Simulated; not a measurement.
# The stack of 1T-ZnBr2 under 2H-MoSSe, upper layer turned by 180° between two gates, part 4 of 4

How does the stack of 1T-ZnBr2 under 2H-MoSSe, upper layer turned by 180° take up charge from its gate?

Plane-wave DFT, PBE-D3(BJ), built-in PAW.

So far, potential beyond the upper barrier and gate, less the barrier, from the Fermi level (eV): step 3 (gated layer, added electrons 0, start network) 5.24; step 4 (gated layer, added electrons 3×10¹³ per cm², start atoms) 4.03; step 11 (relaxing the charged layer, added electrons -15×10¹³ per cm²) 9.87; step 12 (relaxing the charged layer, added electrons 15×10¹³ per cm²) 0.478.

## Step 13: The same run with other settings: scf.mixing.preconditioner = "none"

A run with a changed input: it repeats the earlier run at 3 × 10¹³ added electrons per cm² with scf.mixing.preconditioner to none.

The input, input.yaml:

```yaml
crystal:
  lattice:
    - [3.4141573235, 0.0, 0.0]
    - [-1.7070786618, 2.9567469747, 0.0]
    - [0.0, 0.0, 48.9434847104]
  atoms:
    - { symbol: Br, position: [0.6666666667, 0.3333333333, 0.4025050549] }
    - { symbol: Zn, position: [0.0, 0.0, 0.4355179263] }
    - { symbol: Br, position: [0.3333333333, 0.6666666667, 0.4684730777] }
    - { symbol: Se, position: [0.0, 0.0, 0.5338352671] }
    - { symbol: Mo, position: [0.3333333333, 0.6666666667, 0.5673956131] }
    - { symbol: S, position: [0.0, 0.0, 0.5974949451] }
  periodic: [true, true, false]
  symmetry: { detect: true }
total_charge: -0.030284
kpoints:
  mp_grid: { grid: [54, 54, 1] }
hamiltonian:
  xc: pbe
  dispersion: d3bj
scf:
  occupations: { method: fermi_dirac, width: 0.02585 }
  convergence: { dr2_threshold: 1.0e-10 }
  mixing: { preconditioner: none }
output:
  forces: true
  eigenvalues: true
  write_potential: true
  write_density: true
  volumetric_format: npy
external_charges:
  - { charge: 0, barrier: 10, axis: 3, height: 31.743, sigma: 0.25 }
  - { charge: 0.015142, axis: 3, height: 33.243, sigma: 0.33 }
  - { charge: 0, barrier: 10, axis: 3, height: 17.2, sigma: 0.25 }
  - { charge: 0.015142, axis: 3, height: 15.7, sigma: 0.33 }
```

Command:

```
> dft run input.yaml --threads 4 --pin off --max-ram 12288MiB --backend cpu --events-out ev --progress --plain --runs-dir out
```

Numbers of over 12 decimals in the logs are rounded to 6 here.

Log:

```text
[...]
Crystal: 6 atoms, lattice volume = 494.075 Å³
Basis set: ecut = 420 eV, 9655 PW (Γ), exchange–correlation on 48×48×720 points (8 copies of the dense FFT grid, shifted against one another)
Bands: 38, of which v1, the nominal top of the filled ones, is band 31 counted from 1 (30 counted from 0)
Symmetry: 6 space group operations
[...]
k-points: 271 of 2916 (time reversal used)
[...]
SCF iter   1: F=—  HF=-20220.327331 eV  |F-HF|=—  |Δ(HF+E_count)|=         —  Δρ=3.09e-2  dr2=8.30e0  ethr=3.10e-3  ⟨swp⟩=23.8  Hψ=95963  notcnv=0
[...]
SCF iter  20: F=-20218.520892 eV  HF=-20218.520892 eV  |F-HF|=1.49e-10  |Δ(HF+E_count)|=  2.91e-10  Δρ=4.05e-8  dr2=1.03e-11  ethr=1.00e-12  ⟨swp⟩=9.4  Hψ=75861  notcnv=0
SCF 1 converged in 20 iterations: F = -20218.520892 eV  dr2 = 1.03e-11
[...]
SCF converged after 20 iterations
Free energy (F): -20218.520892 eV
[...]
Internal energy: -20218.520054 eV  (E = F + TS)
E sigma→0 (E₀):  -20218.520473 eV
Entropy (-TS):   -0.000838 eV (-0.140 meV/atom)
Fermi energy:    -3.437654 eV
[...]
--- Forces (eV/Å), atoms and charges each counted from 1 ---
  atom   1  Br    -0.00000000    -0.00000000     0.04730592
  atom   2  Zn     0.00000000    -0.00000000     0.11434981
  atom   3  Br     0.00000000     0.00000000    -0.05218069
  atom   4  Se     0.00000000     0.00000000     0.04775390
  atom   5  Mo     0.00000000     0.00000000    -0.00479928
  atom   6  S     -0.00000000     0.00000000    -0.14134987
  external charge   1     0.00000000     0.00000000     0.10160731
  external charge   2     0.00000000     0.00000000    -0.00205331
  external charge   3     0.00000000     0.00000000    -0.11268761
  external charge   4     0.00000000     0.00000000     0.00205332
  max |Σ_I F_I| component, the external charges' with the atoms': 4.93e-7 eV/Å
--- Band table (eV; the first three rows and the last of 271) ---
  k-point 0: bands = [... 27 lower, -5.7027, -5.5481, -5.5481, -4.0829, -2.0704, -2.0704, -1.7128, -1.7128, ... 3 higher]
  k-point 1: bands = [... 27 lower, -5.6782, -5.5622, -5.5500, -4.0869, -2.0805, -2.0627, -1.7470, -1.7188, ... 3 higher]
  k-point 2: bands = [... 27 lower, -5.6779, -5.5621, -5.5559, -4.0995, -2.1097, -2.0400, -1.8005, -1.7363, ... 3 higher]
  k-point 270: bands = [... 27 lower, -7.1825, -6.9109, -6.2777, -4.6566, -3.5151, -2.0776, -1.5608, -1.5524, ... 3 higher]
```

It took 5.4 min on 4 threads of Arm Neoverse V1, shared host; peak memory 3.4 GiB.

This step gave:

| Item | Value |
| --- | --- |
| energy at zero smearing | -20218.5205 eV |
| potential beyond the upper barrier and gate, less the barrier, from the Fermi level | 4.034 eV |

Force by atom:

```tsv
atom	x (eV/Å)	y (eV/Å)	z (eV/Å)	size
Br1	0.000	0.000	0.047	0.047
Zn2	0.000	0.000	0.114	0.114
Br3	0.000	0.000	-0.052	0.052
Se4	0.000	0.000	0.048	0.048
Mo5	0.000	0.000	-0.005	0.005
S6	0.000	0.000	-0.141	0.141
```

```tsv
quantity	this run	earlier run	difference
potential beyond the upper barrier and gate, less the barrier, from the Fermi level (eV)	4.034	4.034	0
```

Nothing in the table moves by 0.01 in its unit. The run took 20 SCF cycles against 19.

## Step 14: The same run with other settings: scf.mixing.preconditioner = "ldos"

Another changed input: it repeats the earlier run at 3 × 10¹³ added electrons per cm² with scf.mixing.preconditioner to ldos.

Edit input.yaml of step 13 so:

```diff
@@ -23,3 +23,3 @@
   convergence: { dr2_threshold: 1.0e-10 }
-  mixing: { preconditioner: none }
+  mixing: { preconditioner: ldos }
 output:
```

Log:

```text
[...]
Crystal: 6 atoms, lattice volume = 494.075 Å³
Basis set: ecut = 420 eV, 9655 PW (Γ), exchange–correlation on 48×48×720 points (8 copies of the dense FFT grid, shifted against one another)
Bands: 38, of which v1, the nominal top of the filled ones, is band 31 counted from 1 (30 counted from 0)
Symmetry: 6 space group operations
[...]
k-points: 271 of 2916 (time reversal used)
[...]
SCF iter   1: F=—  HF=-20220.327331 eV  |F-HF|=—  |Δ(HF+E_count)|=         —  Δρ=3.09e-2  dr2=8.30e0  ethr=3.10e-3  ⟨swp⟩=23.8  Hψ=95963  notcnv=0
[...]
SCF iter  19: F=-20218.520892 eV  HF=-20218.520892 eV  |F-HF|=7.28e-10  |Δ(HF+E_count)|=   1.29e-9  Δρ=3.55e-8  dr2=7.01e-12  ethr=1.00e-12  ⟨swp⟩=26.5  Hψ=92187  notcnv=0
SCF 1 converged in 19 iterations: F = -20218.520892 eV  dr2 = 7.01e-12
[...]
SCF converged after 19 iterations
Free energy (F): -20218.520892 eV
[...]
Internal energy: -20218.520054 eV  (E = F + TS)
E sigma→0 (E₀):  -20218.520473 eV
Entropy (-TS):   -0.000838 eV (-0.140 meV/atom)
Fermi energy:    -3.437652 eV
[...]
--- Forces (eV/Å), atoms and charges each counted from 1 ---
  atom   1  Br    -0.00000000    -0.00000000     0.04730712
  atom   2  Zn     0.00000000    -0.00000000     0.11435012
  atom   3  Br     0.00000000     0.00000000    -0.05218190
  atom   4  Se     0.00000000     0.00000000     0.04775417
  atom   5  Mo     0.00000000     0.00000000    -0.00480009
  atom   6  S     -0.00000000     0.00000000    -0.14134982
  external charge   1     0.00000000     0.00000000     0.10160731
  external charge   2     0.00000000     0.00000000    -0.00205331
  external charge   3     0.00000000     0.00000000    -0.11268754
  external charge   4     0.00000000     0.00000000     0.00205332
  max |Σ_I F_I| component, the external charges' with the atoms': 6.23e-7 eV/Å
--- Band table (eV; the first three rows and the last of 271) ---
  k-point 0: bands = [... 27 lower, -5.7027, -5.5481, -5.5481, -4.0829, -2.0704, -2.0704, -1.7128, -1.7128, ... 3 higher]
  k-point 1: bands = [... 27 lower, -5.6782, -5.5622, -5.5500, -4.0869, -2.0805, -2.0627, -1.7470, -1.7188, ... 3 higher]
  k-point 2: bands = [... 27 lower, -5.6779, -5.5621, -5.5559, -4.0995, -2.1097, -2.0400, -1.8005, -1.7363, ... 3 higher]
  k-point 270: bands = [... 27 lower, -7.1825, -6.9109, -6.2777, -4.6566, -3.5151, -2.0776, -1.5608, -1.5524, ... 3 higher]
```

It took 5 min on 4 threads; peak memory 3.4 GiB.

Force by atom:

```tsv
atom	x (eV/Å)	y (eV/Å)	z (eV/Å)	size
Br1	0.000	0.000	0.047	0.047
Zn2	0.000	0.000	0.114	0.114
Br3	0.000	0.000	-0.052	0.052
Se4	0.000	0.000	0.048	0.048
Mo5	0.000	0.000	-0.005	0.005
S6	0.000	0.000	-0.141	0.141
```

```tsv
quantity	this run	earlier run	difference
potential beyond the upper barrier and gate, less the barrier, from the Fermi level (eV)	4.034	4.034	0
```

Nothing in the table moves by 0.01 in its unit.

## Step 15: What came out

```json
{
  "gap with uncharged gates": "0.536 eV",
  "gate voltage at 15×10¹³ holes per cm²": "-5.16 V",
  "gate voltage at 15×10¹³ electrons per cm²": "+5.22 V",
  "total capacitance near 11.5×10¹³ holes per cm²": "5.40 µF/cm²"
}
```

What this shows: Putting 15×10¹³ holes per cm² on the layer takes -5.16 V on the gates; how far the Fermi level moves against the bands is taken for single layers without spin and with an even electron count alone. Between the first holes and the first electrons the voltage runs over 2.69 V: the drop across the plates for that charge, plus the way of the Fermi level through the region of the 0.54 eV gap. The zero of the voltage lies where the smearing puts the uncharged Fermi level. Plates 4 Å apart on both sides would give 4.43 µF/cm² in vacuum; the computed total runs from 3.5 to 5.52 µF/cm². A value over that of the plates means that the screening charge has its centre outside the outer atoms; a low density of states works the other way. Few carriers sample few k-points, so the slopes at the lowest densities depend on the mesh and on the temperature. The gates are charged sheets behind model barriers, not atoms. Spin-orbit coupling is left out, which matters for the bands of elements this heavy.

[Logs are printed without paths, hosts, clocks, repeated set-up lines and the standing remarks that a program may print on its own settings, such as how far it seeks lower states.]

[Hosts, paths, dates, database ids (printed as entryN), source tags and the programs' standing remarks are cut or masked in the printed files.]

[Maps of the electrostatic potential energy from the program leave out the sawtooth potential of an applied field or a dipole correction, so their vacuum need not be flat; planar profiles and work functions include it.]
